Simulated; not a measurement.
# Conductance against length: (CH2)3 chain with thiolate ends, between Au (111) faces with adatoms, and longer members

Aim: the decay constant of the conductance with molecular length.

Method: DFT PBE, plane waves, PAW; relaxation of a junction, electrodes held but for their tips, in the first sound run; inputs show where later runs differ.

### Step 1. Set-up

The cell holds 85 atoms: 74 Au, 2 S, 3 C and 6 H. Its edges and angles: a = 8.825 Å, b = 8.825 Å, c = 29.326 Å, α = 90.0°, β = 90.0°, γ = 60.0°. Electrodes: Au (111) 3x3 face with an adatom; the apex atoms were set 8.046 Å apart; the free molecule is SCCCS. Regions: lower lead, 37 atoms (37 Au); bridge, 11 atoms (2 S, 3 C and 6 H); upper lead, 37 atoms (37 Au). The structure is stacked along c, and the current runs across the ab planes.

### Step 2. Relaxing the junction, 85 atoms, molecule alkane C3, thiolate ends, units 3

The bridge and the electrodes' tips relax, while 72 atoms stay at the lead's spacing, so that the ends still repeat as a lead.

input.yaml reads:

```yaml
crystal:
  lattice:
    - [8.8246926292, 0.0, 0.0]
    - [4.4123463146, 7.6424079975, 0.0]
    - [0.0, 0.0, 29.3259163328]
  atoms:
    - { symbol: Au, position: [0.722222222, 0.722222222, 0.0] }
    - { symbol: Au, position: [0.722222222, 0.055555556, 0.0] }
    - { symbol: Au, position: [0.722222222, 0.388888889, 0.0] }
    - { symbol: Au, position: [0.055555556, 0.722222222, 0.0] }
    - { symbol: Au, position: [0.055555556, 0.055555556, 0.0] }
    - { symbol: Au, position: [0.055555556, 0.388888889, 0.0] }
    - { symbol: Au, position: [0.388888889, 0.722222222, 0.0] }
    - { symbol: Au, position: [0.388888889, 0.055555556, 0.0] }
    - { symbol: Au, position: [0.388888889, 0.388888889, 0.0] }
    - { symbol: Au, position: [0.833333333, 0.833333333, 0.081899474] }
    - { symbol: Au, position: [0.833333333, 0.166666667, 0.081899474] }
    - { symbol: Au, position: [0.833333333, 0.5, 0.081899474] }
    - { symbol: Au, position: [0.166666667, 0.833333333, 0.081899474] }
    - { symbol: Au, position: [0.166666667, 0.166666667, 0.081899474] }
    - { symbol: Au, position: [0.166666667, 0.5, 0.081899474] }
    - { symbol: Au, position: [0.5, 0.833333333, 0.081899474] }
    - { symbol: Au, position: [0.5, 0.166666667, 0.081899474] }
    - { symbol: Au, position: [0.5, 0.5, 0.081899474] }
    - { symbol: Au, position: [0.944444444, 0.944444444, 0.163798948] }
    - { symbol: Au, position: [0.944444444, 0.277777778, 0.163798948] }
    - { symbol: Au, position: [0.944444444, 0.611111111, 0.163798948] }
    - { symbol: Au, position: [0.277777778, 0.944444444, 0.163798948] }
    - { symbol: Au, position: [0.277777778, 0.277777778, 0.163798948] }
    - { symbol: Au, position: [0.277777778, 0.611111111, 0.163798948] }
    - { symbol: Au, position: [0.611111111, 0.944444444, 0.163798948] }
    - { symbol: Au, position: [0.611111111, 0.277777778, 0.163798948] }
    - { symbol: Au, position: [0.611111111, 0.611111111, 0.163798948] }
    - { symbol: Au, position: [0.055555556, 0.055555556, 0.245698422] }
    - { symbol: Au, position: [0.055555556, 0.388888889, 0.245698422] }
    - { symbol: Au, position: [0.055555556, 0.722222222, 0.245698422] }
    - { symbol: Au, position: [0.388888889, 0.055555556, 0.245698422] }
    - { symbol: Au, position: [0.388888889, 0.388888889, 0.245698422] }
    - { symbol: Au, position: [0.388888889, 0.722222222, 0.245698422] }
    - { symbol: Au, position: [0.722222222, 0.055555556, 0.245698422] }
    - { symbol: Au, position: [0.722222222, 0.388888889, 0.245698422] }
    - { symbol: Au, position: [0.722222222, 0.722222222, 0.245698422] }
    - { symbol: Au, position: [0.5, 0.5, 0.321864932] }
    - { symbol: S, position: [0.45962291, 0.627614169, 0.393512316] }
    - { symbol: C, position: [0.685133943, 0.497360803, 0.412351187] }
    - { symbol: C, position: [0.716823718, 0.55073213, 0.459412649] }
    - { symbol: C, position: [0.620914761, 0.515410522, 0.49762069] }
    - { symbol: S, position: [0.685307294, 0.55860117, 0.552815062] }
    - { symbol: H, position: [0.720918907, 0.359329408, 0.412236185] }
    - { symbol: H, position: [0.767905647, 0.513244741, 0.387217654] }
    - { symbol: H, position: [0.680162616, 0.689343073, 0.459121402] }
    - { symbol: H, position: [0.8583229, 0.475752967, 0.465803723] }
    - { symbol: H, position: [0.479039006, 0.598753962, 0.494497803] }
    - { symbol: H, position: [0.652011949, 0.378793587, 0.497039641] }
    - { symbol: Au, position: [0.5, 0.5, 0.596235594] }
    - { symbol: Au, position: [0.277777778, 0.277777778, 0.672402104] }
    - { symbol: Au, position: [0.277777778, 0.611111111, 0.672402104] }
    - { symbol: Au, position: [0.277777778, 0.944444444, 0.672402104] }
    - { symbol: Au, position: [0.611111111, 0.277777778, 0.672402104] }
    - { symbol: Au, position: [0.611111111, 0.611111111, 0.672402104] }
    - { symbol: Au, position: [0.611111111, 0.944444444, 0.672402104] }
    - { symbol: Au, position: [0.944444444, 0.277777778, 0.672402104] }
    - { symbol: Au, position: [0.944444444, 0.611111111, 0.672402104] }
    - { symbol: Au, position: [0.944444444, 0.944444444, 0.672402104] }
    - { symbol: Au, position: [0.388888889, 0.388888889, 0.754301578] }
    - { symbol: Au, position: [0.388888889, 0.722222222, 0.754301578] }
    - { symbol: Au, position: [0.388888889, 0.055555556, 0.754301578] }
    - { symbol: Au, position: [0.722222222, 0.388888889, 0.754301578] }
    - { symbol: Au, position: [0.722222222, 0.722222222, 0.754301578] }
    - { symbol: Au, position: [0.722222222, 0.055555556, 0.754301578] }
    - { symbol: Au, position: [0.055555556, 0.388888889, 0.754301578] }
    - { symbol: Au, position: [0.055555556, 0.722222222, 0.754301578] }
    - { symbol: Au, position: [0.055555556, 0.055555556, 0.754301578] }
    - { symbol: Au, position: [0.5, 0.5, 0.836201052] }
    - { symbol: Au, position: [0.5, 0.833333333, 0.836201052] }
    - { symbol: Au, position: [0.5, 0.166666667, 0.836201052] }
    - { symbol: Au, position: [0.833333333, 0.5, 0.836201052] }
    - { symbol: Au, position: [0.833333333, 0.833333333, 0.836201052] }
    - { symbol: Au, position: [0.833333333, 0.166666667, 0.836201052] }
    - { symbol: Au, position: [0.166666667, 0.5, 0.836201052] }
    - { symbol: Au, position: [0.166666667, 0.833333333, 0.836201052] }
    - { symbol: Au, position: [0.166666667, 0.166666667, 0.836201052] }
    - { symbol: Au, position: [0.611111111, 0.611111111, 0.918100526] }
    - { symbol: Au, position: [0.611111111, 0.944444444, 0.918100526] }
    - { symbol: Au, position: [0.611111111, 0.277777778, 0.918100526] }
    - { symbol: Au, position: [0.944444444, 0.611111111, 0.918100526] }
    - { symbol: Au, position: [0.944444444, 0.944444444, 0.918100526] }
    - { symbol: Au, position: [0.944444444, 0.277777778, 0.918100526] }
    - { symbol: Au, position: [0.277777778, 0.611111111, 0.918100526] }
    - { symbol: Au, position: [0.277777778, 0.944444444, 0.918100526] }
    - { symbol: Au, position: [0.277777778, 0.277777778, 0.918100526] }
kpoints:
  mp_grid: { grid: [2, 2, 1] }
scf:
  occupations: { method: fermi_dirac, width: 0.1 }
hamiltonian:
  xc: pbe
relax:
  constraints:
    - { sites: [0, 1, 2, 3, 4, 5, 6, 7, 8, 9, 10, 11, 12, 13, 14, 15, 16, 17, 18, 19, 20, 21, 22, 23, 24, 25, 26, 27, 28, 29, 30, 31, 32, 33, 34, 35, 49, 50, 51, 52, 53, 54, 55, 56, 57, 58, 59, 60, 61, 62, 63, 64, 65, 66, 67, 68, 69, 70, 71, 72, 73, 74, 75, 76, 77, 78, 79, 80, 81, 82, 83, 84] }
  f_tol: 0.05
  max_steps: 35
```

Run with:

```sh
dft run input.yaml --threads 16 --pin off --max-ram 61440MiB --backend cuda --events-out ev --progress --plain --runs-dir out --max-vram 78GiB
```

Numbers of over 12 decimals in the logs are rounded to 6 here.

Output:

```text
Engine: dft, aarch64-unknown-linux-gnu
Pseudopotentials: kind: paw
Pseudopotential: Au, paw, valence charge 19, recommended cutoff 420 eV (normal), Au.paw
Pseudopotential: S, paw, valence charge 6, recommended cutoff 420 eV (normal), S.paw
Pseudopotential: C, paw, valence charge 4, recommended cutoff 420 eV (normal), C.paw
Pseudopotential: H, paw, valence charge 1, recommended cutoff 420 eV (normal), H.paw
Functional definition: PBE
  parameter kappa = 0.804
  parameter beta = 0.066725
  exchange = pbe_x(kappa = kappa, mu = beta*pi^2/3)
  correlation = pbe_c(beta = beta)
[...]
Crystal: 85 atoms, lattice volume = 1977.796 Å³
Basis set: ecut = 420 eV, 38733 PW (Γ), exchange–correlation on 120×120×400 points (8 copies of the dense FFT grid, shifted against one another)
Bands: 862, of which v1, the nominal top of the filled ones, is band 718 counted from 1 (717 counted from 0)
Symmetry: 1 space group operations
Space group: P1 (ITA 1), of the structure as read, at distance tolerance 1.3e-4 Å
k-points: 4
Non-local potential: Au, projectors of the file, l = 0: 3, l = 1: 2, l = 2: 2, l = 3: 1
Non-local potential: S, projectors of the file, l = 0: 2, l = 1: 2, l = 2: 2
Non-local potential: C, projectors of the file, l = 0: 2, l = 1: 2, l = 2: 1
Non-local potential: H, projectors of the file, l = 0: 2, l = 1: 1
PAW form: soft (Blöchl's): semilocal exchange-correlation on the pseudo side does not see the compensation charge
PAW one-centre angular grid: Au, 590 points (default); XC on 64 Gauss nodes
PAW one-centre angular grid: S, 110 points (default); XC on 64 Gauss nodes
PAW one-centre angular grid: C, 110 points (default); XC on 64 Gauss nodes
PAW one-centre angular grid: H, 110 points (default); XC on 64 Gauss nodes
Initial density: superposition of atomic densities (neutral atoms: chi_scale 0, normalization atom), corrected by the library's trained network
Initial wavefunctions: pseudopotential atomic-orbital guess
[...]
Functional: x = pbe(κ = 0.804, μ = 0.219515), c = pbe(β = 0.066725)
SCF iter   1: F=—  HF=-975695.275626 eV  |F-HF|=—  |Δ(HF+E_count)|=         —  Δρ=4.91e-3  dr2=2.08e1  ethr=1.77e-3  ⟨swp⟩=5.8  Hψ=12780  notcnv=0  defer=245
preconditioner: auto → LDOS  [metal: Δε(μ)=0.102 eV  Ē_g=9.190 eV  σ=0.100 eV  W_gap=0.24  n_scr=600 (ndim 8)  ℏωp=24.3 eV  f_vac=0.263  D(μ)=39.96/eV (n_scr^D=238)  β→1.0]
SCF iter   2: F=—  HF=-975695.720270 eV  |F-HF|=—  |Δ(HF+E_count)|=   4.45e-1  Δρ=1.41e-2  dr2=4.01e1  ethr=1.45e-3  ⟨swp⟩=1.2  Hψ=3970  notcnv=0  defer=387
[...]
SCF iter   8: F=-975694.718581 eV  HF=-975694.718599 eV  |F-HF|=1.84e-5  |Δ(HF+E_count)|=   5.85e-5  Δρ=2.19e-5  dr2=2.31e-5  ethr=4.35e-9  ⟨swp⟩=3.0  Hψ=12372  notcnv=0
SCF 1 converged in 8 iterations: F = -975694.718581 eV  dr2 = 2.31e-5
  greatest PAW one-centre occupation: 1.000 electrons in one spin orbital (limit 2), on the Au atom at site 50 (counted from 0), in its partial waves of l = 0
relax step   1: F+E_penalty+E_count = -975694.71858088 eV  Δ(F+E_penalty+E_count) = +0.000e0 eV  max|allowed force component| = 6.853e-1 eV/Å  Δτ_max = 0.0000 Å  (8 SCF iters, dr2 threshold 6.25e-5 eV, accepted)
[...]
preconditioner: auto → LDOS  [metal: Δε(μ)=0.078 eV  Ē_g=9.308 eV  σ=0.100 eV  W_gap=0.19  n_scr=600 (ndim 8)  ℏωp=24.3 eV  f_vac=0.265  D(μ)=38.65/eV (n_scr^D=226)  β→1.0]
[...]
SCF 2 converged in 6 iterations: F = -975694.845026 eV  dr2 = 6.71e-6
  greatest PAW one-centre occupation: 1.000 electrons in one spin orbital (limit 2), on the Au atom at site 8 (counted from 0), in its partial waves of l = 0
relax step   2: F+E_penalty+E_count = -975694.84502648 eV  Δ(F+E_penalty+E_count) = -1.264e-1 eV  max|allowed force component| = 1.122e0 eV/Å  Δτ_max = 0.1915 Å  (6 SCF iters, dr2 threshold 2.94e-5 eV, accepted)
[...]
SCF 3 converged in 5 iterations: F = -975694.953313 eV  dr2 = 1.84e-5
relax step   3: F+E_penalty+E_count = -975694.95331300 eV  Δ(F+E_penalty+E_count) = -1.083e-1 eV  max|allowed force component| = 2.773e-1 eV/Å  Δτ_max = 0.1331 Å  (5 SCF iters, dr2 threshold 7.86e-5 eV, accepted)
[...]
relax step   4: F+E_penalty+E_count = -975694.97725045 eV  Δ(F+E_penalty+E_count) = -2.394e-2 eV  max|allowed force component| = 1.055e-1 eV/Å  Δτ_max = 0.1369 Å  (6 SCF iters, dr2 threshold 4.81e-6 eV, accepted)
[...]
relax step   9: F+E_penalty+E_count = -975695.02209346 eV  Δ(F+E_penalty+E_count) = -5.173e-3 eV  max|allowed force component| = 3.357e-1 eV/Å  Δτ_max = 0.1079 Å  (5 SCF iters, dr2 threshold 1.00e-4 eV, accepted)
[...]
relax step  14: F+E_penalty+E_count = -975695.04175709 eV  Δ(F+E_penalty+E_count) = -2.622e-3 eV  max|allowed force component| = 1.220e-1 eV/Å  Δτ_max = 0.1951 Å  (6 SCF iters, dr2 threshold 1.34e-5 eV, accepted)
[...]
relax step  19: F+E_penalty+E_count = -975695.05059373 eV  Δ(F+E_penalty+E_count) = -1.743e-3 eV  max|allowed force component| = 6.736e-2 eV/Å  Δτ_max = 0.0666 Å  (5 SCF iters, dr2 threshold 4.91e-6 eV, accepted)
[...]
relax step  24: F+E_penalty+E_count = -975695.05572864 eV  Δ(F+E_penalty+E_count) = -1.205e-3 eV  max|allowed force component| = 2.556e-2 eV/Å  Δτ_max = 0.1003 Å  (7 SCF iters, accepted)
[...]
SCF 27 converged in 7 iterations: F = -975695.058648 eV  dr2 = 4.77e-8
[...]
relax step  29: F+E_penalty+E_count = -975695.06838408 eV  Δ(F+E_penalty+E_count) = -5.140e-3 eV  max|allowed force component| = 1.540e-1 eV/Å  Δτ_max = 0.1938 Å  (8 SCF iters, accepted)
[...]
SCF 32 converged in 5 iterations: F = -975695.082075 eV  dr2 = 4.37e-6
[...]
- { symbol: Au, position: [0.277778, 0.277777778, 0.163798948] }
    - { symbol: Au, position: [0.277778, 0.611111111, 0.163798948] }
    - { symbol: Au, position: [0.611111, 0.944444, 0.163798948] }
    - { symbol: Au, position: [0.611111, 0.277777778, 0.163798948] }
    - { symbol: Au, position: [0.611111111, 0.611111111, 0.163798948] }
    - { symbol: Au, position: [0.055555556, 0.055556, 0.245698] }
    - { symbol: Au, position: [0.055556, 0.388889, 0.245698] }
    - { symbol: Au, position: [0.055556, 0.722222222, 0.245698] }
    - { symbol: Au, position: [0.388889, 0.055556, 0.245698] }
    - { symbol: Au, position: [0.388889, 0.388889, 0.245698] }
    - { symbol: Au, position: [0.388889, 0.722222222, 0.245698] }
    - { symbol: Au, position: [0.722222222, 0.055556, 0.245698] }
    - { symbol: Au, position: [0.722222, 0.388889, 0.245698] }
    - { symbol: Au, position: [0.722222, 0.722222222, 0.245698] }
    - { symbol: Au, position: [0.490736, 0.499230, 0.320095] }
    - { symbol: S, position: [0.456068, 0.388212, 0.386993] }
    - { symbol: C, position: [0.675432, 0.247600, 0.410870] }
    - { symbol: C, position: [0.715857, 0.335469, 0.450285] }
    - { symbol: C, position: [0.586423, 0.379017, 0.489507] }
    - { symbol: S, position: [0.608968, 0.523175, 0.530028] }
    - { symbol: H, position: [0.676814, 0.128379, 0.422499] }
    - { symbol: H, position: [0.773037, 0.209820, 0.383701] }
    - { symbol: H, position: [0.710252, 0.455747, 0.437811] }
    - { symbol: H, position: [0.850297, 0.248072, 0.462377] }
    - { symbol: H, position: [0.451611, 0.447850, 0.476214] }
    - { symbol: H, position: [0.607747, 0.259616, 0.506803] }
    - { symbol: Au, position: [0.499307, 0.500767, 0.598249] }
    - { symbol: Au, position: [0.277778, 0.277777778, 0.672402104] }
    - { symbol: Au, position: [0.277778, 0.611111111, 0.672402104] }
    - { symbol: Au, position: [0.277778, 0.944444, 0.672402104] }
    - { symbol: Au, position: [0.611111, 0.277777778, 0.672402104] }
    - { symbol: Au, position: [0.611111111, 0.611111111, 0.672402104] }
    - { symbol: Au, position: [0.611111, 0.944444, 0.672402104] }
    - { symbol: Au, position: [0.944444, 0.277777778, 0.672402104] }
    - { symbol: Au, position: [0.944444, 0.611111111, 0.672402104] }
    - { symbol: Au, position: [0.944444444, 0.944444, 0.672402104] }
    - { symbol: Au, position: [0.388889, 0.388889, 0.754301578] }
    - { symbol: Au, position: [0.388889, 0.722222222, 0.754301578] }
    - { symbol: Au, position: [0.388889, 0.055556, 0.754301578] }
    - { symbol: Au, position: [0.722222, 0.388889, 0.754301578] }
    - { symbol: Au, position: [0.722222, 0.722222222, 0.754301578] }
    - { symbol: Au, position: [0.722222222, 0.055556, 0.754301578] }
    - { symbol: Au, position: [0.055556, 0.388889, 0.754301578] }
    - { symbol: Au, position: [0.055556, 0.722222222, 0.754301578] }
    - { symbol: Au, position: [0.055555556, 0.055556, 0.754301578] }
    - { symbol: Au, position: [0.500000, 0.500000, 0.836201052] }
    - { symbol: Au, position: [0.500000, 0.833333, 0.836201052] }
    - { symbol: Au, position: [0.500000, 0.166667, 0.836201052] }
    - { symbol: Au, position: [0.833333, 0.500000, 0.836201052] }
    - { symbol: Au, position: [0.833333333, 0.833333, 0.836201052] }
    - { symbol: Au, position: [0.833333, 0.166667, 0.836201052] }
    - { symbol: Au, position: [0.166667, 0.500000, 0.836201052] }
    - { symbol: Au, position: [0.166667, 0.833333, 0.836201052] }
    - { symbol: Au, position: [0.166667, 0.166667, 0.836201052] }
    - { symbol: Au, position: [0.611111111, 0.611111111, 0.918100526] }
    - { symbol: Au, position: [0.611111, 0.944444, 0.918100526] }
    - { symbol: Au, position: [0.611111, 0.277777778, 0.918100526] }
    - { symbol: Au, position: [0.944444, 0.611111111, 0.918100526] }
    - { symbol: Au, position: [0.944444444, 0.944444, 0.918100526] }
    - { symbol: Au, position: [0.944444, 0.277777778, 0.918100526] }
    - { symbol: Au, position: [0.277778, 0.611111111, 0.918100526] }
    - { symbol: Au, position: [0.277778, 0.944444, 0.918100526] }
    - { symbol: Au, position: [0.277778, 0.277777778, 0.918100526] }
```

Run time: 61 s. Hardware: 1 × NVIDIA GB200 with 16 threads of Arm Neoverse V2, shared host; peak memory 1.8 GiB; 2.9 min of CPU time.

The steps of the relaxation (22 of 33):

```
step  energy less that of the first step (eV)  largest force component (eV/Å)
   1                                   0.0000                          0.6853
   3                                  -0.2347                          0.2773
   4                                  -0.2587                          0.1055
   6                                  -0.2836                          0.1471
   7                                  -0.2927                          0.2514
   9                                  -0.3035                          0.3357
  10                                  -0.3098                          0.2779
  12                                  -0.3171                          0.1688
  13                                  -0.3206                          0.1398
  15                                  -0.3250                          0.1311
  16                                  -0.3270                          0.1006
  18                                  -0.3303                          0.0839
  19                                  -0.3320                          0.0674
  21                                  -0.3345                          0.1182
  22                                  -0.3359                          0.0415
  24                                  -0.3371                          0.0256
  25                                  -0.3376                          0.1199
  27                                  -0.3401                          0.0300
  28                                  -0.3447                          0.0899
  30                                  -0.3517                          0.2664
  31                                  -0.3586                          0.1362
  33                                  -0.3635                          0.0210
```

The atoms that moved most (Å):

```
atom      dx      dy      dz  length
 H44  -1.294  -2.319  -0.103   2.657
 H43  -1.408  -1.765   0.301   2.278
 C39  -1.188  -1.909  -0.043   2.249
 S38  -1.088  -1.830  -0.191   2.137
 H46  -1.075  -1.740  -0.100   2.048
 H45  -0.765  -1.785  -0.625   2.040
 C40  -0.958  -1.645  -0.268   1.923
 H47  -0.908  -1.153  -0.536   1.563
```

This step gave:

```yaml
energy_at_zero_smearing: -975694.4444 eV
```

The largest force component on a free atom ends at 0.021 eV/Å, under the limit of 0.05. The apex atoms end 8.16 Å apart, and their nearest bridge atoms lie at 2.28 Å (Au–S) and 2.27 Å (Au–S).

[end of part 1 of 4]

[Logs are printed without paths, hosts, clocks, repeated set-up lines and the standing remarks that a program may print on its own settings, such as how far it seeks lower states.]

[Hosts, paths, dates, database ids (printed as entryN), source tags and the programs' standing remarks are cut or masked in the printed files.]
